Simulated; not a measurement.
# Simulated STM of Fe monolayer on Cr(110), started antiferromagnetic, part 2 of 5

Aim: Tersoff-Hamann images and vacuum spectra of Fe monolayer on Cr(110), started antiferromagnetic.

Plane-wave DFT, PBE, built-in PAW (the session's first sound run).

So far, work function, upper face (eV): step 2 (relaxing the slab) 4.68.

In doubt: warnings of the run leave room for a lower electronic state, so energies may not be the lowest and differences between runs may mislead.

## (3) Images and spectra

This step: plane-wave DFT, PBE, built-in PAW; Tersoff-Hamann images.

In the Tersoff-Hamann model the current follows the density of the states between the Fermi level and the bias, at the tip's place. That density is a faint tail, so the mesh is dense, empty bands are added and converged tightly, and narrow windows give the spectrum.

Input file input.yaml:

```yaml
crystal:
  lattice:
    - [4.0729350596, 0.0, 0.0]
    - [0.0, 2.88, 0.0]
    - [0.0, 0.0, 25.084336568]
  atoms:
    - { symbol: Cr, position: [0.0, 0.0, 0.338856879] }
    - { symbol: Cr, position: [0.5, 0.5, 0.338856879] }
    - { symbol: Cr, position: [0.0, 0.5, 0.4200417062] }
    - { symbol: Cr, position: [0.5, 0.0, 0.4200417062] }
    - { symbol: Cr, position: [0.0, 0.0, 0.5005178864] }
    - { symbol: Cr, position: [0.5, 0.5, 0.500150776] }
    - { symbol: Cr, position: [0.0, 0.5, 0.5800066209] }
    - { symbol: Cr, position: [0.5, 0.0, 0.5803195408] }
    - { symbol: Fe, position: [0.0, 0.0, 0.6581144109], spin: 3.0 }
    - { symbol: Fe, position: [0.5, 0.5, 0.6564732878], spin: -3.0 }
magnetization:
  spin_polarized: true
kpoints:
  mp_grid: { grid: [16, 20, 1] }
hamiltonian:
  xc: pbe
scf:
  occupations: { method: fermi_dirac, width: 0.05 }
  convergence: { dr2_threshold: 1.0e-09 }
  n_extra_bands: 22
efield:
  axis: 3
  dipole_correction: true
  ramp_position: 0.97
  ramp_width: 0.06
output:
  band_densities:
    - { e_range: [-0.1, 0] }
    - { e_range: [-0.5, 0] }
    - { e_range: [-1.0, 0] }
    - { e_range: [0, 0.1] }
    - { e_range: [0, 0.5] }
    - { e_range: [0, 1.0] }
    - { e_range: [-2.0, -1.8] }
    - { e_range: [-1.8, -1.6] }
    - { e_range: [-1.6, -1.4] }
    - { e_range: [-1.4, -1.2] }
    - { e_range: [-1.2, -1.0] }
    - { e_range: [-1.0, -0.8] }
    - { e_range: [-0.8, -0.6] }
    - { e_range: [-0.6, -0.4] }
    - { e_range: [-0.4, -0.2] }
    - { e_range: [-0.2, 0.0] }
    - { e_range: [0.0, 0.2] }
    - { e_range: [0.2, 0.4] }
    - { e_range: [0.4, 0.6] }
    - { e_range: [0.6, 0.8] }
    - { e_range: [0.8, 1.0] }
    - { e_range: [1.0, 1.2] }
    - { e_range: [1.2, 1.4] }
    - { e_range: [1.4, 1.6] }
    - { e_range: [1.6, 1.8] }
    - { e_range: [1.8, 2.0] }
  band_residual_tolerance: 0.0001
  dos: { projected: true, e_range: [-5, 4] }
  write_potential: true
  write_density: true
  volumetric_format: npy
```

Started as:

```bash
$ dft run input.yaml --threads 8 --pin off --max-ram 12288MiB --backend cpu --events-out ev --progress --plain --runs-dir out
```

Numbers of over 12 decimals in the logs are rounded to 6 here.

What it wrote:

```text
[...]
Crystal: 10 atoms, lattice volume = 294.241 Å³
Basis set: ecut = 420 eV, 5775 PW (Γ)
Bands: 94, of which v1, the nominal top of the filled ones, is band 72 counted from 1 (71 counted from 0)
Symmetry: 4 space group operations
k-points: 99 of 320
[...]
Starting moments: Σ|m| = 6 μB on 2 of 10 sites
[...]
SCF iter   1: F=—  HF=-35996.026587 eV  |F-HF|=—  |Δ(HF+E_count)|=         —  Δρ=7.19e-2 (↑7.08e-2 ↓7.19e-2)  dr2=6.50e1  dr2_m=1.24e0  M=0.613 μB ∫|m|=5.037 μB  β_m=0.30  ethr=3.10e-3  p=-0.000 e·Å  D=-1.87e-6 V/Å  ΔV_dip=0.00 eV  dr2_dipole=6.25e0  V_vac-E_F(+/−)=6.81/6.81 eV  ⟨swp⟩=7.5  Hψ=83088  notcnv=0  defer=83
[...]
SCF iter  45: F=-35978.565506 eV  HF=-35978.565506 eV  |F-HF|=3.57e-10  |Δ(HF+E_count)|=  2.18e-11  Δρ=1.65e-7 (↑1.10e-7 ↓1.65e-7)  dr2=2.37e-10  dr2_m=5.13e-12  M=4.094 μB ∫|m|=14.150 μB  ethr=1.00e-12  p=0.012 e·Å  D=7.35e-3 V/Å  ΔV_dip=-0.18 eV  dr2_dipole=5.80e-15  V_vac-E_F(+/−)=4.67/4.86 eV  ⟨swp⟩=13.0  Hψ=73677  notcnv=0
SCF 1 converged in 45 iterations: F = -35978.565506 eV  dr2 = 2.37e-10
[...]
Starting moments: Σ|m| = 17.88 μB on 8 of 10 sites
SCF iter   1: F=—  HF=-35997.125069 eV  |F-HF|=—  |Δ(HF+E_count)|=         —  Δρ=9.88e-2 (↑9.88e-2 ↓7.26e-2)  dr2=6.43e1  dr2_m=8.07e0  M=4.646 μB ∫|m|=8.639 μB  β_m=0.56  ethr=3.10e-3  p=-0.000 e·Å  D=-1.87e-6 V/Å  ΔV_dip=0.00 eV  dr2_dipole=6.45e0  V_vac-E_F(+/−)=6.82/6.82 eV  ⟨swp⟩=8.2  Hψ=85292  notcnv=0  defer=11
[...]
efield: sawtooth ramp at fractional position 0.9700 (kept from the solve that this one continues, or follows in the run), width 0.0600; the density the first Hamiltonian is built on has a dipole p = -0.000 e·Å; the dipole correction subtracts the counter field D = -1.87e-6 V/Å, which shifts the + side's vacuum level by +0.00 eV against the − side's; the planar-averaged density in the ramp window peaks in size at 1.1e-5 e/Å³
[...]
SCF iter   2: F=—  HF=-35979.465759 eV  |F-HF|=—  |Δ(HF+E_count)|=    1.77e1  Δρ=3.29e-2 (↑3.29e-2 ↓2.75e-2)  dr2=7.23e0  dr2_m=1.47e0  M=4.510 μB ∫|m|=9.104 μB  β_m=0.37  ethr=3.10e-3  p=0.004 e·Å  D=2.49e-3 V/Å  ΔV_dip=-0.06 eV  dr2_dipole=1.12e0  V_vac-E_F(+/−)=6.13/6.20 eV  ⟨swp⟩=3.2  Hψ=47204  notcnv=0  defer=1143
[...]
SCF iter  20: F=-35978.572634 eV  HF=-35978.572634 eV  |F-HF|=1.21e-9  |Δ(HF+E_count)|=  1.96e-10  Δρ=2.03e-7 (↑1.98e-7 ↓2.03e-7)  dr2=9.26e-10  dr2_m=2.08e-11  M=4.316 μB ∫|m|=14.399 μB  ethr=1.00e-12  p=0.012 e·Å  D=7.38e-3 V/Å  ΔV_dip=-0.19 eV  dr2_dipole=2.28e-10  V_vac-E_F(+/−)=4.68/4.86 eV  ⟨swp⟩=13.1  Hψ=82648  notcnv=0
SCF 2 converged in 20 iterations: F = -35978.572634 eV  dr2 = 9.26e-10
WARN: the run's close named another order or size of the moments than the input gives or it holds, and an SCF from ferrimagnetic starting moments (-1.94, 1.94, 2.00, -2.00, 2.00, 2.00, 0.00, 0.00, 3.00, 3.00 Bohr magnetons, atom by atom) closed 7.13 meV lower in free energy than the state that the run had reached: every number and product of the report is of that SCF, unless a later one, a look outside its group or a [...]
Starting moments: Σ|m| = 19.89 μB on 9 of 10 sites
SCF iter   1: F=—  HF=-35997.318641 eV  |F-HF|=—  |Δ(HF+E_count)|=         —  Δρ=9.33e-2 (↑8.06e-2 ↓9.33e-2)  dr2=6.35e1  dr2_m=8.30e0  M=4.198 μB ∫|m|=9.428 μB  β_m=1.00  ethr=3.10e-3  p=-0.000 e·Å  D=-1.87e-6 V/Å  ΔV_dip=0.00 eV  dr2_dipole=6.00e0  V_vac-E_F(+/−)=6.81/6.81 eV  ⟨swp⟩=7.5  Hψ=83631  notcnv=0  defer=49
[...]
SCF iter  21: F=—  HF=-35978.565506 eV  |F-HF|=—  |Δ(HF+E_count)|=   4.85e-7  Δρ=5.88e-5 (↑5.51e-5 ↓5.88e-5)  dr2=1.63e-6  dr2_m=8.52e-6  M=4.094 μB ∫|m|=14.162 μB  β_m=0.70  ethr=2.38e-9  p=0.012 e·Å  D=7.33e-3 V/Å  ΔV_dip=-0.18 eV  dr2_dipole=4.38e-7  V_vac-E_F(+/−)=4.67/4.86 eV  ⟨swp⟩=3.8  Hψ=40872  notcnv=0  defer=580
[...]
solved again in the potential of the output density, not every published eigenvalue holds within its bar: in spin ↑, 2638 eigenvalues moved, the lowest at band 0; the one that moved furthest (k=98, band 0), published at -83.413 eV, moved by -0.00027 eV, against a bar of 0.00014 eV; in spin ↓, 2300 eigenvalues moved, the lowest at band 0; the one that moved furthest (k=98, band 0), published at -80.790 eV, moved by -0 [...]
[...]
NSCF: frozen V_eff on 99 k-points
[...]
SCF converged after 20 iterations
Magnetization: 4.3164 μB (74.1582 up, 69.8418 down)
Absolute magnetization: 14.3990 μB (∫|ρ↑−ρ↓|, with the PAW one-centre terms)
[...]
Per-site moments (μB) at R_I (Å): [(-1.821541, 1.028838), (1.828429, 1.028838), (1.118066, 1.022860), (-1.088576, 1.019770), (-0.807502, 1.014559), (0.869020, 1.019770), (0.528975, 1.003010), (-0.774980, 0.986791), (2.273348, 1.003010), (2.248122, 0.986791)]
Free energy (F): -35978.572634 eV
[...]
Internal energy: -35978.493760 eV  (E = F + TS)
E sigma→0 (E₀):  -35978.533197 eV
Entropy (-TS):   -0.078874 eV (-7.887 meV/atom)
Fermi energy:    4.792476 eV
Dipole field:    D = 0.007400 V/Å  (p = 0.012032 e·Å, saw-weighted, corrected)
Work function:   Φ+ = 4.6759 eV   Φ− = 4.8616 eV
[...]
--- Band table (eV; the first three rows and the last of 198) ---
  k-point 0 ↑: bands = [... 68 lower, 3.9612, 4.1029, 4.1718, 4.8107, 4.8825, 4.8884, 4.9302, 5.4621, ... 18 higher]
  k-point 1 ↑: bands = [... 68 lower, 3.9241, 4.0567, 4.2312, 4.6503, 4.7574, 4.9360, 5.0402, 5.4609, ... 18 higher]
  k-point 2 ↑: bands = [... 68 lower, 3.8687, 4.0422, 4.2348, 4.3561, 4.6945, 4.8897, 5.1111, 5.2801, ... 18 higher]
  k-point 98 ↓: bands = [... 68 lower, 5.5822, 5.7730, 5.7812, 5.7866, 5.8613, 5.8669, 5.8921, 5.9218, ... 18 higher]
--- Band densities, each state counted as filled ---
  window                                       electrons  max residual (eV)  cut levels
  e_range: [-0.1, 0]                 0.531250 + 0.484375             4.1e-6           0
  e_range: [-0.5, 0]                 2.306250 + 2.468750             4.1e-6           0
  e_range: [-1, 0]                   5.428125 + 5.728125             4.1e-6           0
  e_range: [0, 0.1]                  0.531250 + 0.450000             8.1e-6           0
  e_range: [0, 0.5]                  2.550000 + 2.581250             2.9e-5           0
  e_range: [0, 1]                    6.456250 + 7.340625             5.0e-5           0
  e_range: [-2, -1.8]                2.171875 + 2.009375             3.0e-6           0
  e_range: [-1.8, -1.6]              1.878125 + 1.656250             2.9e-6           0
  e_range: [-1.6, -1.4]              2.046875 + 1.871875             2.9e-6           0
  e_range: [-1.4, -1.2]              1.796875 + 1.943750             2.7e-6           0
  e_range: [-1.2, -1]                1.887500 + 1.771875             2.9e-6           0
  e_range: [-1, -0.8]                1.587500 + 1.559375             2.5e-6           0
  e_range: [-0.8, -0.6]              1.062500 + 1.221875             2.2e-6           0
  e_range: [-0.6, -0.4]              0.837500 + 1.071875             2.6e-6           0
  e_range: [-0.4, -0.2]              0.896875 + 1.037500             2.9e-6           0
  e_range: [-0.2, 0]                 1.043750 + 0.837500             4.1e-6           0
  e_range: [0, 0.2]                  1.096875 + 0.934375             1.2e-5           0
  e_range: [0.2, 0.4]                0.906250 + 1.012500             1.5e-5           0
  e_range: [0.4, 0.6]                1.100000 + 1.300000             5.0e-5           0
  e_range: [0.6, 0.8]                1.481250 + 1.962500             4.9e-5           0
  e_range: [0.8, 1]                  1.871875 + 2.131250             4.2e-5           0
  e_range: [1, 1.2]                  2.684375 + 2.887500             3.7e-5           0
  e_range: [1.2, 1.4]                2.178125 + 3.162500             3.1e-5           0
  e_range: [1.4, 1.6]                2.018750 + 2.481250             4.4e-6           0
  e_range: [1.6, 1.8]                1.396875 + 1.781250             4.8e-6           0
  e_range: [1.8, 2]                  1.606250 + 2.093750             4.4e-6           0
```

It took 32 min on 8 threads of Arm Neoverse N1, shared host; peak memory 5.6 GiB.

Numbers from this step:

* energy at zero smearing: -35978.5332 eV
* total moment: 4.316 μB
* work function, upper face: 4.676 eV
* work function, lower face: 4.862 eV
* dipole along the normal: 0.01203 e·Å
* decay constant at -0.1 V: 1.088 Å⁻¹
* decay constant at -0.5 V: 1.139 Å⁻¹
* decay constant at -1 V: 1.175 Å⁻¹
* decay constant at +0.1 V: 1.062 Å⁻¹
* decay constant at +0.5 V: 1.081 Å⁻¹
* decay constant at +1 V: 1.064 Å⁻¹
* step between the vacuum levels: -0.1856 eV

Tip height over the top atom over a1 and a2. Constant current at the density 3.765e-05 e/Å^3, sample bias +0.1 V.

Ten even steps from '_' (3.476 Å) to '@' (3.522 Å):
```
______..::--==++**##%%%%@@@@@@@@@@@@@@%%%%##**++==--::..____
______..::--==++****##%%@@@@@@@@@@@@@@%%##****++==--::..____
______..::--==++****##%%@@@@@@@@@@@@@@%%##****++==--::..____
______....----++****##%%%%@@@@@@@@@@%%%%##****++----....____
______....----++++**##%%%%@@@@@@@@@@%%%%##**++++----....____
______....::--++++**##%%%%@@@@@@@@@@%%%%##**++++--::....____
______....::--==++**##%%%%%%@@@@@@%%%%%%##**++==--::....____
______....::--==++**##%%%%%%@@@@@@%%%%%%##**++==--::....____
______....::--==++**##%%%%%%%%%%%%%%%%%%##**++==--::....____
______....::--==++**####%%%%%%%%%%%%%%####**++==--::....____
______....::--==++**##%%%%%%%%%%%%%%%%%%##**++==--::....____
______....::--==++**##%%%%%%@@@@@@%%%%%%##**++==--::....____
______....::--==++**##%%%%%%@@@@@@%%%%%%##**++==--::....____
______....::--++++**##%%%%@@@@@@@@@@%%%%##**++++--::....____
______....----++++**##%%%%@@@@@@@@@@%%%%##**++++----....____
______....----++****##%%%%@@@@@@@@@@%%%%##****++----....____
______..::--==++****##%%@@@@@@@@@@@@@@%%##****++==--::..____
______..::--==++****##%%@@@@@@@@@@@@@@%%##****++==--::..____
______..::--==++**##%%%%@@@@@@@@@@@@@@%%%%##**++==--::..____
______..::--==++**##%%%%@@@@@@@@@@@@@@%%%%##**++==--::..____
```
Columns: a1 from 0 to 0.967; rows upwards: a2 from 0 to 0.95.

Tip height over the top atom over a1 and a2. Constant current at the density 3.238e-05 e/Å^3, sample bias +0.1 V, tip polarisation 0.4 along the up spin.

Values in Å, 12 rows by 16 columns, each cell a mean:
```
3.486 3.488 3.491 3.496 3.501 3.505 3.508 3.510 3.511 3.510 3.507 3.503 3.498 3.494 3.490 3.487
3.486 3.488 3.491 3.496 3.501 3.505 3.509 3.511 3.511 3.510 3.507 3.503 3.499 3.494 3.490 3.487
3.486 3.488 3.492 3.496 3.501 3.506 3.510 3.512 3.512 3.511 3.508 3.504 3.499 3.494 3.490 3.487
3.486 3.488 3.492 3.497 3.502 3.507 3.510 3.513 3.513 3.512 3.509 3.505 3.500 3.495 3.490 3.486
3.486 3.488 3.492 3.497 3.503 3.508 3.511 3.513 3.513 3.513 3.510 3.505 3.500 3.495 3.490 3.486
3.486 3.488 3.492 3.497 3.503 3.508 3.511 3.513 3.514 3.513 3.510 3.506 3.500 3.495 3.490 3.486
3.486 3.488 3.492 3.497 3.503 3.508 3.511 3.513 3.514 3.513 3.510 3.506 3.500 3.495 3.490 3.486
3.486 3.488 3.492 3.497 3.502 3.507 3.511 3.513 3.513 3.512 3.509 3.505 3.500 3.495 3.490 3.486
3.486 3.488 3.492 3.497 3.502 3.506 3.510 3.512 3.513 3.511 3.509 3.504 3.499 3.494 3.490 3.487
3.486 3.488 3.491 3.496 3.501 3.506 3.509 3.511 3.512 3.510 3.508 3.504 3.499 3.494 3.490 3.487
3.486 3.488 3.491 3.496 3.501 3.505 3.508 3.510 3.511 3.510 3.507 3.503 3.498 3.494 3.490 3.487
3.486 3.488 3.491 3.496 3.501 3.505 3.508 3.510 3.510 3.509 3.507 3.503 3.498 3.494 3.490 3.486
```
Columns: a1 from 0 to 0.967; rows upwards: a2 from 0 to 0.95.

Tip height over the top atom over a1 and a2. Constant current at the density 1.189e-04 e/Å^3, sample bias -0.5 V.

Ten even steps from '_' (3.482 Å) to '@' (3.520 Å):
```
****++++++++====----::::..............::::----====++++++++**
********++++====----::::..............::::----====++++******
**********++++====--::::......__......::::--====++++********
######******++====--::::....______....::::--====++******####
%%########****++==----::....______....::----==++****########
%%%%%%%%####**++==----::....______....::----==++**####%%%%%%
@@@@%%%%%%##****++==--::....______....::--==++****##%%%%%%@@
@@@@@@%%%%####**++==--::..__________..::--==++**####%%%%@@@@
@@@@@@@@%%%%##**++==--::..__________..::--==++**##%%%%@@@@@@
@@@@@@@@%%%%##**++==--::..__________..::--==++**##%%%%@@@@@@
@@@@@@@@%%%%##**++==--::..__________..::--==++**##%%%%@@@@@@
@@@@@@%%%%####**++==--::..__________..::--==++**####%%%%@@@@
@@@@%%%%%%##****++==--::....______....::--==++****##%%%%%%@@
%%%%%%%%####**++==----::....______....::----==++**####%%%%%%
%%########****++==----::....______....::----==++****########
######******++====--::::....______....::::--====++******####
**********++++====--::::......__......::::--====++++********
********++++====----::::..............::::----====++++******
****++++++++====----::::..............::::----====++++++++**
++++++++++======----::::..............::::----======++++++++
```
Columns: a1 from 0 to 0.967; rows upwards: a2 from 0 to 0.95.

Tip height over the top atom over a1 and a2. Constant current at the density 1.107e-04 e/Å^3, sample bias -0.5 V, tip polarisation 0.4 along the up spin.

Values in Å, 12 rows by 16 columns, each cell a mean:
```
3.528 3.525 3.518 3.507 3.495 3.483 3.473 3.466 3.465 3.469 3.477 3.489 3.501 3.513 3.522 3.527
3.529 3.526 3.518 3.508 3.496 3.484 3.474 3.467 3.465 3.469 3.478 3.489 3.502 3.513 3.522 3.528
3.530 3.526 3.519 3.509 3.497 3.485 3.474 3.468 3.466 3.470 3.479 3.490 3.503 3.514 3.523 3.528
3.531 3.527 3.520 3.510 3.498 3.486 3.476 3.469 3.467 3.471 3.480 3.491 3.504 3.515 3.524 3.529
3.531 3.528 3.521 3.511 3.499 3.487 3.476 3.469 3.467 3.472 3.481 3.492 3.505 3.516 3.525 3.530
3.532 3.528 3.521 3.511 3.499 3.487 3.477 3.469 3.467 3.472 3.481 3.493 3.505 3.516 3.525 3.530
3.531 3.528 3.521 3.511 3.499 3.487 3.476 3.469 3.467 3.472 3.481 3.493 3.505 3.516 3.525 3.530
3.531 3.528 3.521 3.510 3.498 3.486 3.476 3.469 3.467 3.471 3.480 3.492 3.504 3.515 3.524 3.530
3.530 3.527 3.520 3.509 3.497 3.485 3.475 3.468 3.467 3.471 3.480 3.491 3.503 3.515 3.524 3.529
3.529 3.526 3.519 3.508 3.496 3.484 3.474 3.467 3.466 3.470 3.478 3.489 3.502 3.513 3.522 3.528
3.528 3.525 3.518 3.508 3.495 3.483 3.473 3.466 3.465 3.469 3.477 3.489 3.501 3.513 3.522 3.527
3.528 3.525 3.518 3.507 3.495 3.483 3.473 3.466 3.464 3.468 3.477 3.489 3.501 3.512 3.522 3.527
```
Columns: a1 from 0 to 0.967; rows upwards: a2 from 0 to 0.95.

Density over a1 and a2. Constant height 3.5 Å over the top atom, sample bias -0.5 V, tip polarisation 0.4 along the up spin.

Ten even steps from '0' (1.02 × 1e-4 e/Å³) to '9' (1.19 × 1e-4 e/Å³):
```
999877654321000000012345677899
999877654321000000012345677899
999877654321100000112345677899
999887654321100000112345678899
999887654321100000112345678899
999887654321100000112345678899
999887654321100000112345678899
999987654322100000122345678999
999987654322100000122345678999
999987654322100000122345678999
999987654322100000122345678999
999987654322100000122345678999
999887654321100000112345678899
999887654321100000112345678899
999887654321100000112345678899
999887654321100000112345678899
999877654321100000112345677899
999877654321000000012345677899
999877654321000000012345677899
998877654321000000012345677889
```
Columns: a1 from 0 to 0.967; rows upwards: a2 from 0 to 0.95.

[end of part 2 of 5]

[Logs are printed without paths, hosts, clocks, repeated set-up lines and the standing remarks that a program may print on its own settings, such as how far it seeks lower states.]

[Hosts, paths, dates, database ids (printed as entryN), source tags and the programs' standing remarks are cut or masked in the printed files.]
